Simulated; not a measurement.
Computed results, one entry a study.

**K3V: relaxing a made-up structure**

It takes space group Fm-3m (No. 225, cubic). The conventional cell has a = 9.023 Å, b = 9.023 Å, c = 9.023 Å, α = 90.00°, β = 90.00°, γ = 90.00°. Nearest to V lie 8 K at 3.91 Å. K has 8 K at 3.91 Å nearest. Nearest to K lie 4 V at 3.91 Å and 4 K at 3.91 Å. Farther neighbours are not listed.

```xyz
4
Lattice="0.0000 4.5113 4.5113 4.5113 0.0000 4.5113 4.5113 4.5113 0.0000" Properties=species:S:1:pos:R:3 pbc="T T T"
V     0.0000    0.0000    0.0000
K     4.5113    4.5113    4.5113
K     2.2557    2.2557    2.2557
K     6.7670    6.7670    6.7670
```

```yaml
method: DFT, PBEsol, plane-wave PAW, files of the set soft_1, scalar-relativistic, ferromagnetic start, cell and ions relaxed at zero pressure; PAW set soft_1 (and 1 further level or step)
program: unnamed code
settings_of_one_run: cutoff 420 eV, 6×6×6 k-mesh, Fermi-Dirac occupations, smearing width 0.05 eV, collinear spin, PAW set soft 1, starting moments 2 0 0 0 μB
cost: 2 runs, 24 s in all on 4 threads of Arm Neoverse V1, shared host (the runs of this entry)
notes: The run is spin-polarised, with a total moment of 4.98 μB a cell (absolute 4.98). Bands cross the Fermi level, so it is a metal or semimetal at this level.
space_group_relaxed: Fm-3m
conventional_cell: a = 9.023, b = 9.023, c = 9.023 Å; α = 90.0°, β = 90.0°, γ = 90.0°
volume_per_atom: 45.91 Å³ (guess 34.21)
total_moment: 4.98 μB in the cell of 4 atoms
```

K3V relaxes to Fm-3m with a = 9.023, b = 9.023 and c = 9.023 Å. The guessed volume was 25 % too small.

[Logs are printed without paths, hosts, clocks, repeated set-up lines and the standing remarks that a program may print on its own settings, such as how far it seeks lower states.]

[Hosts, paths, dates, database ids (printed as entryN), source tags and the programs' standing remarks are cut or masked in the printed files.]
